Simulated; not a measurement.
**From contact to tunnelling in a linear Pd chain**

Aim: how does the conductance of a linear Pd chain fall as one bond is opened?

Main program and level: unnamed code; DFT RPBE, plane waves, PAW; relaxation of a chain's period, in the first sound run; inputs show where later runs differ.

Report form: the programs' logs are mostly left out.

## Step 1: Set-up

The cell holds 1 atom: 1 Pd. Cell: a = 7.500 Å, b = 7.500 Å, c = 2.585 Å, α = 90.0°, β = 90.0°, γ = 90.0°. Vacuum lies along a and b. The structure's axis is c.

## Step 2: The relaxed wire

Band widths follow the bond lengths, so the chain is relaxed first. The atoms and the third cell vector are free; the box across stays fixed as vacuum. Moments are seeded so that a magnetic state can form if it lies lower. A Fermi-Dirac smearing is set since the result may be a metal. The pressure printed is a third of the stress's trace over the whole box, vacuum included; only the stress along the axis is relaxed.

Contents of input.yaml:

```yaml
crystal:
  lattice:
    - [7.5, 0.0, 0.0]
    - [0.0, 7.5, 0.0]
    - [0.0, 0.0, 2.5854]
  atoms:
    - { symbol: Pd, position: [0.5, 0.5, 0.0], spin: 0.6 }
magnetization:
  spin_polarized: true
kpoints:
  mp_grid: { grid: [1, 1, 31] }
scf:
  occupations: { method: fermi_dirac, width: 0.05 }
hamiltonian:
  xc: rpbe
relax:
  cell: { fix: [a, b, alpha, beta, gamma] }
  max_steps: 60
```

Started as:

```sh
$ dft run input.yaml --threads 4 --pin off --max-ram 8192MiB --backend cpu --events-out ev --progress --plain --runs-dir out
```

Run time: 6.6 s. Hardware: 4 threads of Arm Neoverse V2, shared host; peak memory 0.19 GiB.

The steps of the relaxation:

```
step  energy less that of the first step (eV)  largest force component (eV/Å)  pressure (GPa)  volume (Å³)
   1                                   0.0000                          0.0000           -0.51       145.43
   2                                  -0.0194                          0.0000           -0.30       142.29
   3                                  -0.0241                          0.0000           -0.02       139.21
   4                                  -0.0245                          0.0000           -0.10       139.97
  5*                                  -0.0238                          0.0000           -0.09       139.97
```

Relaxation steps marked * repeat the geometry before them on a plane-wave basis chosen anew for their cell, so energy and pressure can jump there.

```
cell as run  before  after  change
      c (Å)   2.585  2.488  -3.8 %
```

Final coordinates:

```xyz
1
Lattice="7.5000 0.0000 0.0000 0.0000 7.5000 0.0000 0.0000 0.0000 2.4883" Properties=species:S:1:pos:R:3
Pd    3.7500    3.7500    0.0000
```

This step gave:

- energy at zero smearing: -6978.4543 eV
- total moment: 0.6896 μB
- absolute moment: 0.6908 μB
- cell length along the wire: 2.488 Å

Site moment by atom:

```
atom  site moment (μB)
 Pd1             0.588
```

The cell's length comes to 2.488 Å with an absolute moment of 0.69 μB a cell.

## Step 3: Bands of the perfect wire

This step: DFT RPBE, plane waves, PAW; channels and complex bands of a perfect chain.

At the relaxed period the Bloch states of the perfect chain are found at each energy: those that move forward count the open channels, and those that decay describe how a disturbance dies away inside the wire itself. An energy step of 0.035 eV is under the 0.039 eV that the program asks for its thermal average at 300 K.

input.yaml, the sections that differ from step 2:

```yaml
crystal:
  lattice:
    - [7.5, 0.0, 0.0]
    - [0.0, 7.5, 0.0]
    - [0.0, 0.0, 2.4883224831]
  atoms:
    - { symbol: Pd, position: [0.5, 0.5, 0.0], spin: 0.59 }
kpoints:
  mp_grid: { grid: [1, 1, 33] }
output:
  transmission:
    e_range: [-2, 2]
    de: 0.035
    kmesh: [1, 1]
    reduced_basis: true
    leads: [[0, 0]]
# magnetization, scf, hamiltonian: as in step 2
# relax: removed
```

It took 24 s on 4 threads; peak memory 0.27 GiB.

Numbers from this step:

- energy at zero smearing: -6978.4550 eV
- total moment: 0.6968 μB
- absolute moment: 0.6979 μB
- channels at the energy nearest the Fermi level, spin up: 1
- channels at the energy nearest the Fermi level, spin down: 4
- conductance of the lead as this run defines it: 2.524 G₀
- band gap: 0 eV

The open channels of the lead by energy, zero at the Fermi level:

```
energy (eV)  spin up  spin down
     -2.000        3          3
     -1.790        3          3
     -1.615        3          3
     -1.405        3          3
     -1.195        5          3
     -0.985        5          5
     -0.810        5          5
     -0.600        4          5
     -0.390        4          4
     -0.215        4          4
     -0.005        1          4
      0.205        1          4
      0.415        1          4
      0.590        1          1
      0.800        1          1
      1.010        1          1
      1.185        1          1
      1.395        1          1
      1.605        1          1
      1.815        1          1
```

Spin up; the slowest values at each energy, most degenerate partners merged, listed up to 1.5 1/Å. Table of Im kz of the slowest decaying states by energy, zero at the Fermi level:

```
energy (eV)  decay 1 (Å⁻¹)  decay 2 (Å⁻¹)  decay 3 (Å⁻¹)  decay 4 (Å⁻¹)
     -2.000          0.691          0.733          0.739           1.36
     -1.790          0.613           0.62          0.636           1.34
     -1.615          0.476          0.484          0.586           1.32
     -1.405          0.145          0.165          0.519           1.30
     -1.195          0.442           1.27           1.31           1.42
     -0.985          0.348           1.25           1.29           1.40
     -0.810          0.243           1.23           1.27           1.38
     -0.600          0.379          0.379           1.21           1.25
     -0.390          0.549           1.18           1.23           1.33
     -0.215          0.643          0.643           1.16           1.21
     -0.005          0.126          0.131          0.729          0.729
      0.205          0.205          0.240          0.796          0.796
      0.415          0.252          0.315          0.851           1.09
      0.590          0.280          0.365          0.891          0.891
      0.800          0.307          0.417          0.932          0.932
      1.010          0.326          0.461          0.967          0.968
      1.185          0.338          0.493          0.985          0.994
      1.395          0.347          0.528          0.955           1.02
      1.605          0.352          0.559          0.924           1.03
      1.815          0.352          0.587          0.892           1.01
```

Spin down; the slowest values at each energy, most degenerate partners merged, listed up to 1.5 1/Å. The Im kz of the slowest decaying states by energy, zero at the Fermi level:

```
energy (eV)  decay 1 (Å⁻¹)  decay 2 (Å⁻¹)  decay 3 (Å⁻¹)  decay 4 (Å⁻¹)
     -2.000          0.752          0.863          0.871           1.37
     -1.790          0.703          0.780          0.787           1.34
     -1.615          0.658          0.696          0.703           1.33
     -1.405          0.567          0.574          0.601           1.30
     -1.195          0.368          0.378          0.536           1.28
     -0.985          0.461           1.26           1.29           1.40
     -0.810          0.388           1.24           1.27           1.38
     -0.600          0.274           1.22           1.25           1.36
     -0.390          0.167          0.169           1.19           1.23
     -0.215          0.420          0.420           1.17           1.21
     -0.005          0.570          0.571           1.15           1.19
      0.205          0.672          0.673           1.12           1.17
      0.415          0.749          0.750           1.10           1.15
      0.590          0.131          0.173          0.802          0.802
      0.800          0.198          0.267          0.855          0.855
      1.010          0.241          0.335          0.900          0.900
      1.185          0.267          0.381          0.933          0.933
      1.395          0.289          0.429          0.964          0.967
      1.605          0.304          0.470          0.933          0.998
      1.815          0.314          0.506          0.902           1.00
```

By hand: the program gives 3.4761 × 10^14 S/m² over the cell's cross-section of 56.25 Å² = 5.625 × 10^-19 m², so one cell conducts 1.955 × 10^-4 S. Divided by G0 = 2e²/h = 7.748 × 10^-5 S this is 2.52 G0, a resistance of 5.11 kΩ.

At the computed energy nearest the Fermi level there are 1 spin-up and 4 spin-down channels, and the thermal average gives 2.52 G₀.

## Step 4: The open system, stretch of the bond -0.2 Å, k-mesh 1×1×5

This step: DFT RPBE, plane waves, PAW; transmission of a junction in a chain.

System of this step: linear Pd chain. The cell holds 12 atoms: 12 Pd. Its edges and angles: a = 7.500 Å, b = 7.500 Å, c = 29.660 Å, α = 90.0°, β = 90.0°, γ = 90.0°. Vacuum lies along a and b. The structure's axis is c.

The cell is now read as a scatterer between two semi-infinite leads, named by two sites one period apart. The scattering states in its self-consistent potential are matched to the leads' states at each energy. One point across is taken, as for a wire in vacuum.

Contents of input.yaml:

```yaml
crystal:
  lattice:
    - [7.5, 0.0, 0.0]
    - [0.0, 7.5, 0.0]
    - [0.0, 0.0, 29.659869797]
  atoms:
    - { symbol: Pd, position: [0.5, 0.5, 0.0], spin: 0.59 }
    - { symbol: Pd, position: [0.5, 0.5, 0.08389526], spin: 0.59 }
    - { symbol: Pd, position: [0.5, 0.5, 0.16779052], spin: 0.59 }
    - { symbol: Pd, position: [0.5, 0.5, 0.251685779], spin: 0.59 }
    - { symbol: Pd, position: [0.5, 0.5, 0.335581039], spin: 0.59 }
    - { symbol: Pd, position: [0.5, 0.5, 0.419476299], spin: 0.59 }
    - { symbol: Pd, position: [0.5, 0.5, 0.496628441], spin: 0.59 }
    - { symbol: Pd, position: [0.5, 0.5, 0.580523701], spin: 0.59 }
    - { symbol: Pd, position: [0.5, 0.5, 0.664418961], spin: 0.59 }
    - { symbol: Pd, position: [0.5, 0.5, 0.748314221], spin: 0.59 }
    - { symbol: Pd, position: [0.5, 0.5, 0.83220948], spin: 0.59 }
    - { symbol: Pd, position: [0.5, 0.5, 0.91610474], spin: 0.59 }
magnetization:
  spin_polarized: true
kpoints:
  mp_grid: { grid: [1, 1, 5] }
scf:
  occupations: { method: fermi_dirac, width: 0.05 }
hamiltonian:
  xc: rpbe
output:
  transmission:
    e_range: [-2, 2]
    de: 0.035
    kmesh: [1, 1]
    reduced_basis: true
    leads: [[11, 0]]
  dos: { projected: true, e_range: [-4, 3] }
  write_potential: true
  write_density: true
  volumetric_format: npy
```

Run time: 2 min. Hardware: 4 threads; peak memory 3.6 GiB.

This step gave:

```yaml
energy_at_zero_smearing: -83741.2941 eV
total_moment: 7.936 μB
absolute_moment: 7.954 μB
transmission_at_the_energy_nearest_the_fermi_level_spin_up: 0.9883
transmission_at_the_energy_nearest_the_fermi_level_spin_down: 3.790
step_of_the_lead_s_hamiltonian: 11.8 meV
conductance_of_the_lead_as_this_run_defines_it: 2.541 G₀
conductance_of_the_junction: 2.409 G₀
```

The transmission by energy, zero at the Fermi level:

```
energy (eV)  spin up  spin down
     -2.000     2.63       2.40
     -1.790     2.72       2.53
     -1.615     2.77       2.58
     -1.405     2.80       2.66
     -1.195     4.72       2.73
     -1.090     4.82       2.75
     -0.985     4.75       3.98
     -0.810     3.42       4.66
     -0.775     3.75       4.73
     -0.740     2.90       4.75
     -0.600     3.43       4.60
     -0.390     3.87       2.94
     -0.320     3.90       3.44
     -0.215     3.78       3.66
     -0.005    0.988       3.79
      0.100    0.987       3.80
      0.205    0.987       3.79
      0.415    0.992       3.23
      0.590    0.996      0.994
      0.800    0.999      0.996
      1.010    1.000      0.998
      1.185    1.000      0.999
      1.395    1.000      1.000
      1.605        1      1.000
      1.815    1.000      1.000
```

The open channels of the lead by energy, zero at the Fermi level:

```
energy (eV)  spin up  spin down
     -2.000        3          3
     -1.895        3          3
     -1.790        3          3
     -1.685        3          3
     -1.615        3          3
     -1.510        3          3
     -1.405        3          3
     -1.300        5          3
     -1.195        5          3
     -1.090        5          3
     -0.985        5          5
     -0.915        5          5
     -0.810        5          5
     -0.705        3          5
     -0.600        4          5
     -0.495        4          5
     -0.390        4          4
     -0.285        4          4
     -0.215        4          4
     -0.110        2          4
     -0.005        1          4
      0.100        1          4
      0.205        1          4
      0.310        1          4
      0.415        1          4
      0.485        1          1
      0.590        1          1
      0.695        1          1
      0.800        1          1
      0.905        1          1
      1.010        1          1
      1.115        1          1
      1.185        1          1
      1.290        1          1
      1.395        1          1
      1.500        1          1
      1.605        1          1
      1.710        1          1
      1.815        1          1
      1.885        1          1
```

Projected DOS an atom over height of the atomic layer and energy from the Fermi level. Layers: Pd Pd Pd Pd Pd Pd Pd Pd Pd Pd Pd Pd (hydrogen named only where alone); broadened by a Gaussian of 0.15 eV, since few k-points sample the long cell.

Ten even steps from '_' (0.00 states/eV) to '@' (6.19 states/eV), each cell a mean:
```
________________________
________________________
________________________
________________________
..........::::..........
::::::::..::::..::::::::
------------------------
++++++++==----==++++++++
######%%##++++##%%######
@@@@@@@@@@****@@@@@@@@@@
%%%%%%##%%####%%##%%%%%%
++++++==++****++==++++++
::::::::--====--::::::::
::::::::::....::::::::::
::::::::::....::::::::::
--------::....::--------
::::::::::::::::::::::::
::::::....----....::::::
....____..::::..____....
________..::::..________
________________________
......____________......
```
Columns: height of the atomic layer (Å) from 2.5e-9 to 27.2; rows upwards: energy from the Fermi level (eV) from -3.98 to 1.47.

Site moment by atom:

```
atom  site moment (μB)
 Pd1             0.575
 Pd2             0.582
 Pd3             0.565
 Pd4             0.536
 Pd5             0.532
 Pd6             0.570
 Pd7             0.570
 Pd8             0.532
 Pd9             0.536
Pd10             0.565
Pd11             0.582
Pd12             0.575
```

By hand: the program gives 3.3180 × 10^14 S/m² over the cell's cross-section of 56.25 Å² = 5.625 × 10^-19 m², so one cell conducts 1.866 × 10^-4 S. Divided by G0 = 2e²/h = 7.748 × 10^-5 S this is 2.41 G0, a resistance of 5.36 kΩ.

The conductance is 2.41 G₀, with 1 spin-up and 4 spin-down channels open in the lead. The lead's Hamiltonian steps by 11.8 meV, which the program lets pass, though it counts in the error estimate.

## Step 5: The open system, stretch of the bond 0.3 Å, k-mesh 1×1×4

The bond is now opened by 0.3 Å, the other bonds kept.

The cell differs from the one that the last finished run ended in (c 29.660 → 30.160 Å).

input.yaml, the sections that differ from step 4:

```yaml
crystal:
  lattice:
    - [7.5, 0.0, 0.0]
    - [0.0, 7.5, 0.0]
    - [0.0, 0.0, 30.159869797]
  atoms:
    - { symbol: Pd, position: [0.5, 0.5, 0.0], spin: 0.59 }
    - { symbol: Pd, position: [0.5, 0.5, 0.082504417], spin: 0.59 }
    - { symbol: Pd, position: [0.5, 0.5, 0.165008835], spin: 0.59 }
    - { symbol: Pd, position: [0.5, 0.5, 0.247513252], spin: 0.59 }
    - { symbol: Pd, position: [0.5, 0.5, 0.330017669], spin: 0.59 }
    - { symbol: Pd, position: [0.5, 0.5, 0.412522086], spin: 0.59 }
    - { symbol: Pd, position: [0.5, 0.5, 0.504973496], spin: 0.59 }
    - { symbol: Pd, position: [0.5, 0.5, 0.587477914], spin: 0.59 }
    - { symbol: Pd, position: [0.5, 0.5, 0.669982331], spin: 0.59 }
    - { symbol: Pd, position: [0.5, 0.5, 0.752486748], spin: 0.59 }
    - { symbol: Pd, position: [0.5, 0.5, 0.834991165], spin: 0.59 }
    - { symbol: Pd, position: [0.5, 0.5, 0.917495583], spin: 0.59 }
kpoints:
  mp_grid: { grid: [1, 1, 4] }
# magnetization, scf, hamiltonian, output: as in step 4
```

Elapsed: 2.1 min, on 4 threads; peak memory 3.7 GiB.

This step gave:

- energy at zero smearing: -83741.3141 eV
- total moment: 8.393 μB
- absolute moment: 8.413 μB
- transmission at the energy nearest the Fermi level, spin up: 0.9608
- transmission at the energy nearest the Fermi level, spin down: 3.455
- step of the lead's Hamiltonian: 10.6 meV
- conductance of the lead as this run defines it: 2.529 G₀
- conductance of the junction: 2.213 G₀

The transmission by energy, zero at the Fermi level:

```
energy (eV)  spin up  spin down
      -2.00     1.87       1.39
      -1.90     1.96       1.58
      -1.79     2.04       1.74
      -1.69     2.13       1.86
      -1.58     2.20       1.95
      -1.48     2.26       2.02
      -1.37     2.70       2.09
      -1.23     2.56       2.18
      -1.12     2.97       2.24
      -1.02     3.38       2.37
      -0.92     3.59       2.52
      -0.84     4.63       2.86
      -0.81     4.14       2.98
      -0.70     2.82       3.35
      -0.60     3.33       3.53
      -0.49     3.54       4.45
      -0.39     3.64       2.56
      -0.28     3.46       3.08
      -0.18     2.63       3.23
      -0.07    0.953       3.38
      -0.01    0.961       3.45
       0.07    0.966       3.49
       0.17    0.973       3.47
       0.28    0.978       3.31
       0.38    0.981       2.81
       0.48    0.984      0.972
       0.59    0.987      0.977
       0.69    0.989      0.982
       0.80    0.990      0.986
       0.91    0.992      0.989
       1.01    0.993      0.991
       1.11    0.994      0.993
       1.22    0.995      0.994
       1.36    0.996      0.995
       1.47    0.997      0.996
       1.57    0.997      0.996
       1.68    0.998      0.997
       1.78    0.998      0.997
       1.89    0.999      0.998
       1.99    0.999      0.998
```

Projected DOS an atom over height of the atomic layer and energy from the Fermi level. Layers: Pd Pd Pd Pd Pd Pd Pd Pd Pd Pd Pd Pd (hydrogen named only where alone); broadened by a Gaussian of 0.15 eV, since few k-points sample the long cell.

Values in states/eV, 22 rows by 12 columns, each cell a mean:
```
0.00 0.01 0.00 0.01 0.00 0.00 0.01 0.00 0.01 0.00 0.01 0.01
0.01 0.01 0.01 0.01 0.01 0.01 0.01 0.01 0.01 0.01 0.01 0.01
0.03 0.03 0.03 0.02 0.02 0.02 0.02 0.03 0.03 0.03 0.03 0.03
0.43 0.40 0.34 0.30 0.24 0.24 0.30 0.34 0.40 0.43 0.43 0.43
1.21 1.27 1.23 1.15 0.93 0.93 1.15 1.23 1.27 1.21 1.17 1.17
1.19 1.17 1.31 1.44 1.29 1.29 1.44 1.31 1.17 1.19 1.25 1.25
2.19 1.94 1.86 2.18 2.25 2.25 2.18 1.86 1.94 2.19 2.15 2.15
3.67 3.43 3.08 3.77 4.71 4.71 3.77 3.08 3.43 3.67 3.35 3.35
4.73 4.90 4.33 4.64 6.74 6.74 4.64 4.33 4.90 4.73 4.81 4.81
5.97 6.04 5.63 5.73 6.67 6.67 5.73 5.63 6.04 5.97 5.90 5.90
4.82 4.97 5.39 4.69 4.34 4.34 4.69 5.39 4.97 4.82 5.01 5.01
3.08 3.18 3.76 2.94 2.55 2.55 2.94 3.76 3.18 3.08 3.22 3.22
1.64 1.60 1.93 1.28 1.94 1.94 1.28 1.93 1.60 1.64 1.60 1.60
1.60 1.31 1.33 1.41 1.89 1.89 1.41 1.33 1.31 1.60 1.32 1.32
1.56 1.65 1.63 2.05 1.69 1.69 2.05 1.63 1.65 1.56 1.77 1.77
2.06 2.19 1.96 2.23 1.43 1.43 2.23 1.96 2.19 2.06 2.01 2.01
1.46 1.44 1.59 1.75 0.95 0.95 1.75 1.59 1.44 1.46 1.64 1.64
1.34 1.59 1.53 1.37 0.68 0.68 1.37 1.53 1.59 1.34 1.35 1.35
0.74 0.69 0.53 0.61 0.42 0.42 0.61 0.53 0.69 0.74 0.61 0.61
0.44 0.26 0.33 0.60 0.38 0.38 0.60 0.33 0.26 0.44 0.41 0.41
0.38 0.38 0.56 0.61 0.31 0.31 0.61 0.56 0.38 0.38 0.44 0.44
0.60 0.58 0.72 0.64 0.28 0.28 0.64 0.72 0.58 0.60 0.78 0.78
```
Columns: height of the atomic layer (Å) from 2.49 to 30.2 (not evenly spaced); rows upwards: energy from the Fermi level (eV) from -3.98 to 1.47.

Site moment by atom:

```
atom  site moment (μB)
 Pd1             0.587
 Pd2             0.584
 Pd3             0.591
 Pd4             0.618
 Pd5             0.621
 Pd6             0.537
 Pd7             0.537
 Pd8             0.621
 Pd9             0.618
Pd10             0.591
Pd11             0.584
Pd12             0.587
```

The conductance is 2.21 G₀, with 1 spin-up and 4 spin-down channels open in the lead. The conductance is 0.92 times that of the last run that gave one. The lead's Hamiltonian steps by 10.6 meV, which the program lets pass, though it counts in the error estimate.

[end of part 1 of 3]

[Logs are printed without paths, hosts, clocks, repeated set-up lines and the standing remarks that a program may print on its own settings, such as how far it seeks lower states.]

[Hosts, paths, dates, database ids (printed as entryN), source tags and the programs' standing remarks are cut or masked in the printed files.]
